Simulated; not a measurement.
## Hf2CS2 MXene bilayer, AA: dipole of the cell against applied field, fitted and tested on a withheld row

System: Hf2CS2 MXene bilayer, AA, 4 S, 4 Hf and 2 C in the cell. Cell as run: a = 3.408, b = 3.408, c = 32.426 Å, angles 90.0, 90.0, 120.0°, 10 atoms. From the study “Hf2CS2 MXene bilayer (AA) in a perpendicular field”.

Method: plane-wave DFT, PBE-D3(BJ), built-in PAW; response to a field along the normal, atoms held. The program's warnings: vacuum below Fermi and xc potential rough in thin density. There is no gap over 0.03 eV, with or without the field. The main runs have no spin polarisation; a magnetic state could lie lower and would change these results. Spin-orbit coupling is left out, which matters for the bands of elements this heavy.

The table, with one value held back:

```csv
applied field (V/Å),dipole of the cell (e·Å)
-0.2,-0.1799
-0.1,-0.0899
0,0.0000
0.1,0.0899
0.2,?
0.35,0.3148
```

What dipole of the cell should the row at applied field = 0.2 V/Å hold? Fit a suitable law to the other rows.

**Law.** In a weak field the induced dipole is proportional to the field, so the points should lie on a straight line whose intercept is the permanent dipole. In symbols, p = c0 + c1 F, with dipole of the cell in e·Å.

**Fit.** Least squares on 5 rows: the means are 0.03 for F and 0.02698 for the value; the sums about the means are Sxx = 0.178 and Sxy = 0.160093. So c1 = Sxy/Sxx = 0.899399 and c0 = 0.02698 − c1 × 0.03 = -1.9663e-6.

```csv
applied field (V/Å),computed,fit,computed − fit
-0.2,-0.1799,-0.17988,-0.00002
-0.1,-0.0899,-0.08994,0.00004
0,0.0000,0.00000,0.00000
0.1,0.0899,0.08994,-0.00004
0.35,0.3148,0.31479,0.00001
```

The slope, 0.899 e Å²/V, is the response of the cell; times 14.40 eV Å it is a polarisability volume α of 13 Å³. Over the cell's area of 10.06 Å², 4πα/A = 16.2 Å, which in a slab model is d (1 − 1/ε).

**Prediction.** At applied field = 0.2 V/Å the law predicts 0.17988 e·Å. The computed value is 0.1798 e·Å, 0.00008 below the prediction (under 0.1 % of it). The row lies between fitted rows, so this is an interpolation. The miss is 2.9 times the rms residual of the fit, 0.00003.

Measured cost of this study's runs, whether or not they are used above (PBE-D3(BJ), Hf2CS2, 10 atoms, k-mesh 18×18×1, cutoff 420 eV), all on 4 threads of Intel Xeon 6975P-C (Granite Rapids), shared host:

| run | runs | wall time |
| --- | --- | --- |
| SCF, bands and DOS | 2 | 42 to 48 s each |
| SCF and bands | 4 | 30 to 32 s each |

[Logs are printed without paths, hosts, clocks, repeated set-up lines and the standing remarks that a program may print on its own settings, such as how far it seeks lower states.]

[Hosts, paths, dates, database ids (printed as entryN), source tags and the programs' standing remarks are cut or masked in the printed files.]

[Maps of the electrostatic potential energy from the program leave out the sawtooth potential of an applied field or a dipole correction, so their vacuum need not be flat; planar profiles and work functions include it.]
